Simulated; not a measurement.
# Simulated STM of In2S2, 2 layers, AA', part 4 of 4

Wanted: filled- and empty-state images of In2S2, 2 layers, AA'.

Plane-wave DFT, PBE-D3(BJ), built-in PAW (the session's first sound run).

So far. Step 4 (Another functional: hamiltonian.xc = "lda"): The gap is 1.19 eV. Step 5 (Another functional: hamiltonian.xc = "hse06"): The gap is 2.22 eV, with the valence edge 6.69 eV and the conduction edge 4.47 eV under the upper vacuum level.

## Step 7: Varying the input: kpoints.mp_grid.shift = [0.5, 0.5, 0.0]

Level of this step: plane-wave DFT, PBE-D3(BJ), built-in PAW; Tersoff-Hamann images.

Another changed input: it repeats the earlier run that gave the images with kpoints.mp_grid.shift to [0.5, 0.5, 0.0]; its output block differs too.

Contents of input.yaml:

```yaml
crystal:
  lattice:
    - [3.876940951, 0.0, 0.0]
    - [-1.9384704755, 3.3575293526, 0.0]
    - [0.0, 0.0, 30.2827764649]
  atoms:
    - { symbol: S, position: [0.3333333333, 0.6666666667, 0.280687605] }
    - { symbol: In, position: [0.0, 0.0, 0.3200539588] }
    - { symbol: In, position: [0.0, 0.0, 0.4124309219] }
    - { symbol: S, position: [0.3333333333, 0.6666666667, 0.4515515161] }
    - { symbol: S, position: [0.0, 0.0, 0.5484484839] }
    - { symbol: In, position: [0.3333333333, 0.6666666667, 0.5875690781] }
    - { symbol: In, position: [0.3333333333, 0.6666666667, 0.6799460412] }
    - { symbol: S, position: [0.0, 0.0, 0.719312395] }
kpoints:
  mp_grid: { grid: [18, 18, 1], shift: [0.5, 0.5, 0.0] }
hamiltonian:
  xc: pbe
  dispersion: d3bj
scf:
  occupations: { method: fermi_dirac, width: 0.05 }
  convergence: { dr2_threshold: 1.0e-09 }
  n_extra_bands: 15
efield:
  axis: 3
  dipole_correction: true
  ramp_position: 0.97
  ramp_width: 0.06
output:
  band_densities: [{ e_range: [-1.5, 0] }, { e_range: [0, 1.5] }]
  write_potential: true
  write_density: true
  volumetric_format: npy
```

Launch:

```bash
$ dft run input.yaml --threads 4 --pin off --max-ram 6144MiB --backend cpu --events-out ev --progress --plain --runs-dir out
```

Numbers of over 12 decimals in the logs are rounded to 6 here.

What it wrote:

```text
Warning: crystal.symmetry: narrowed to the stabiliser of the k-point mesh — unitary ops 6 → 2; excluded 4 operations that carry a point of the 18×18×1 mesh (shift [0.5, 0.5, 0]) off the mesh (the run samples exactly the mesh kpoints.mp_grid names, as under crystal.symmetry.detect: false, and its converged state has the mesh's symmetry, not the crystal's; ε∞, the Born charges and the force constants of a linear response (`dielectric:` by the response, `phonons.method: dfpt`) are averaged over those of the crystal's operations that the state keeps within a tolerance, where `mesh_tensors`, `unaveraged_element` or `gamma_mean_max_change_ev_ang2` stands beside them; [rest of the remark cut]
[...]
Crystal: 8 atoms, lattice volume = 394.189 Å³
Basis set: ecut = 420 eV, 7769 PW (Γ)
Bands: 53, of which v1, the nominal top of the filled ones, is band 38 counted from 1 (37 counted from 0)
Symmetry: 2 space group operations
k-points: 90 of 324 (time reversal used)
[...]
SCF iter   1: F=—  HF=-26005.782764 eV  |F-HF|=—  |Δ(HF+E_count)|=         —  Δρ=1.48e-3  dr2=5.48e-2  ethr=1.77e-3  p=0.000 e·Å  D=6.81e-14 V/Å  ΔV_dip=-0.00 eV  dr2_dipole=7.88e-9  V_vac-E_F(+/−)=5.37/5.37 eV  ⟨swp⟩=7.9  Hψ=23027  notcnv=0  defer=280
[...]
SCF iter  10: F=-26005.778755 eV  HF=-26005.778755 eV  |F-HF|=2.47e-10  |Δ(HF+E_count)|=   5.91e-9  Δρ=2.68e-7  dr2=3.25e-10  ethr=1.32e-12  p=-0.000 e·Å  D=-3.81e-8 V/Å  ΔV_dip=0.00 eV  dr2_dipole=1.20e-13  V_vac-E_F(+/−)=5.34/5.34 eV  ⟨swp⟩=15.7  Hψ=20478  notcnv=0
SCF 1 converged in 10 iterations: F = -26005.778755 eV  dr2 = 3.25e-10
[...]
SCF converged after 10 iterations
Free energy (F): -26005.778755 eV
[...]
Internal energy: -26005.778755 eV  (E = F + TS)
E sigma→0 (E₀):  -26005.778755 eV
Entropy (-TS):   -0.000000 eV (-0.000 meV/atom)
Fermi energy:    1.149817 eV
Dipole field:    D = 0.000000 V/Å  (p = 0.000001 e·Å, saw-weighted, corrected)
Work function:   Φ+ = 5.3378 eV   Φ− = 5.3378 eV
[...]
--- Band table (eV; the first three rows and the last of 90) ---
  k-point 0: bands = [... 34 lower, -0.6303, -0.5896, -0.2475, 0.3476, 1.8881, 2.3901, 3.4382, 3.5248, ... 11 higher]
  k-point 1: bands = [... 34 lower, -0.7131, -0.6647, -0.1512, 0.3667, 2.2260, 2.6153, 3.7672, 3.8619, ... 11 higher]
  k-point 2: bands = [... 34 lower, -0.8455, -0.7858, -0.0806, 0.3432, 2.6190, 2.8747, 4.0172, 4.1486, ... 11 higher]
  k-point 89: bands = [... 34 lower, -1.4456, -1.4352, -0.8768, -0.5651, 2.3544, 2.6149, 2.7028, 2.9988, ... 11 higher]
--- Band densities, each state counted as filled ---
  window                                       electrons  max residual (eV)  cut levels
  e_range: [-1.5, 0]                            2.222222             2.2e-6           0
  e_range: [0, 1.5]                             0.703704             4.6e-4           0
```

Wall time 78 s (4 threads of Arm Neoverse V1, shared host); peak memory 2.1 GiB.

Numbers from this step:

```
dipole along the normal  : 6.39e-7 e·Å
decay constant at -1.5 V : 1.330 Å⁻¹
decay constant at +1.5 V : 1.057 Å⁻¹
```

Tip height over the top atom over a1 and a2. Constant current at the density 1.625e-05 e/Å^3, sample bias -1.5 V.

Values in Å, 12 rows by 16 columns, each cell a mean:
```
3.68 3.66 3.63 3.58 3.52 3.47 3.41 3.38 3.39 3.43 3.49 3.55 3.60 3.64 3.67 3.68
3.64 3.61 3.58 3.52 3.46 3.41 3.37 3.36 3.39 3.44 3.51 3.56 3.60 3.64 3.65 3.66
3.58 3.55 3.50 3.45 3.39 3.35 3.33 3.35 3.39 3.45 3.50 3.55 3.59 3.61 3.61 3.61
3.51 3.47 3.43 3.38 3.34 3.32 3.32 3.35 3.39 3.44 3.49 3.52 3.55 3.56 3.55 3.54
3.43 3.40 3.37 3.34 3.32 3.32 3.33 3.36 3.39 3.42 3.45 3.47 3.48 3.49 3.48 3.46
3.39 3.38 3.37 3.37 3.37 3.37 3.37 3.38 3.39 3.40 3.41 3.42 3.42 3.42 3.41 3.40
3.41 3.42 3.43 3.43 3.43 3.43 3.42 3.40 3.39 3.38 3.37 3.37 3.37 3.38 3.39 3.40
3.48 3.50 3.51 3.51 3.50 3.48 3.46 3.42 3.39 3.37 3.35 3.35 3.36 3.39 3.42 3.45
3.56 3.58 3.58 3.57 3.55 3.53 3.48 3.44 3.40 3.36 3.35 3.37 3.40 3.44 3.49 3.53
3.62 3.63 3.63 3.61 3.58 3.54 3.49 3.44 3.40 3.37 3.38 3.41 3.46 3.51 3.56 3.60
3.67 3.67 3.66 3.63 3.59 3.54 3.48 3.43 3.39 3.39 3.42 3.46 3.52 3.58 3.62 3.65
3.69 3.68 3.66 3.62 3.57 3.51 3.45 3.41 3.39 3.41 3.46 3.51 3.57 3.62 3.66 3.68
```
Columns: a1 from 0 to 0.963; rows upwards: a2 from 0 to 0.963.

Tip height over the top atom over a1 and a2. Constant current at the density 1.316e-05 e/Å^3, sample bias +1.5 V.

Values in Å, 12 rows by 16 columns, each cell a mean:
```
3.60 3.59 3.57 3.55 3.52 3.50 3.48 3.47 3.47 3.48 3.50 3.53 3.56 3.58 3.59 3.60
3.58 3.57 3.55 3.53 3.50 3.49 3.47 3.47 3.48 3.50 3.52 3.54 3.56 3.57 3.58 3.58
3.55 3.53 3.52 3.50 3.49 3.48 3.47 3.47 3.48 3.50 3.52 3.53 3.55 3.56 3.56 3.56
3.51 3.50 3.49 3.48 3.47 3.47 3.47 3.47 3.48 3.49 3.50 3.51 3.52 3.52 3.52 3.52
3.48 3.47 3.47 3.47 3.47 3.47 3.47 3.47 3.47 3.47 3.47 3.48 3.48 3.48 3.48 3.48
3.46 3.47 3.47 3.48 3.48 3.48 3.47 3.46 3.46 3.45 3.44 3.44 3.44 3.44 3.44 3.45
3.47 3.48 3.49 3.49 3.49 3.49 3.47 3.46 3.44 3.42 3.41 3.41 3.41 3.42 3.43 3.45
3.49 3.51 3.52 3.52 3.51 3.50 3.48 3.45 3.43 3.41 3.39 3.39 3.40 3.42 3.44 3.47
3.53 3.54 3.55 3.54 3.53 3.51 3.48 3.45 3.42 3.40 3.40 3.40 3.42 3.45 3.48 3.51
3.57 3.57 3.57 3.56 3.54 3.51 3.48 3.45 3.43 3.41 3.41 3.43 3.46 3.49 3.52 3.55
3.59 3.59 3.59 3.57 3.54 3.51 3.48 3.45 3.44 3.43 3.45 3.47 3.50 3.53 3.56 3.58
3.60 3.60 3.59 3.56 3.54 3.51 3.48 3.46 3.45 3.46 3.48 3.50 3.53 3.56 3.58 3.60
```
Columns: a1 from 0 to 0.963; rows upwards: a2 from 0 to 0.963.

```csv
quantity,this run,earlier run,difference
decay constant at -1.5 V (Å⁻¹),1.330,1.330,-9.3e-5
"corrugation at -1.5 V, setpoint from 3.5 Å (Å)",0.3792,0.3788,4.3e-4
decay constant at +1.5 V (Å⁻¹),1.057,1.046,0.011
"corrugation at +1.5 V, setpoint from 3.5 Å (Å)",0.2160,0.2116,0.0044
```

What moves beyond 0.01 in its unit (for the dipole 0.5 % and 5e-5 e·Å, for corrugations under 0.1 Å a tenth of their size): decay constant at +1.5 V (+0.0112 Å⁻¹).

## Step 8: What came out

| Item | Value |
| --- | --- |
| filled states, sample bias -1 V, setpoint the mean density at 3.5 Å | corrugation 0.26 Å, highest over S |
| filled states, sample bias -1.5 V, setpoint the mean density at 3.5 Å | corrugation 0.38 Å, highest over S |
| filled states, sample bias -2.5 V, setpoint the mean density at 3.5 Å | corrugation 0.41 Å, highest over S |
| empty states, sample bias +1 V, setpoint the mean density at 3.5 Å | corrugation 0.10 Å, highest over S |
| empty states, sample bias +1.5 V, setpoint the mean density at 3.5 Å | corrugation 0.21 Å, highest over S |
| empty states, sample bias +2.5 V, setpoint the mean density at 3.5 Å | corrugation 0.18 Å, highest over S |

**Reading.** The bright spots lie over S in the filled states and over S in the empty states, with corrugations from 0.10 to 0.41 Å. Between 3 and 5 Å the density falls as exp(−2κz) with κ from 1.05 to 1.39 Å⁻¹, so the current drops by a factor of 8.1 to 16 per ångström. Biases count from the Fermi level of the run, which lies in the gap, so windows that don't reach a band edge give no image. The Tersoff-Hamann model takes an s-wave tip and leaves out forces between tip and sample. Spin-orbit coupling is left out, which matters for the bands of elements this heavy.

[Logs are printed without paths, hosts, clocks, repeated set-up lines and the standing remarks that a program may print on its own settings, such as how far it seeks lower states.]

[Hosts, paths, dates, database ids (printed as entryN), source tags and the programs' standing remarks are cut or masked in the printed files.]
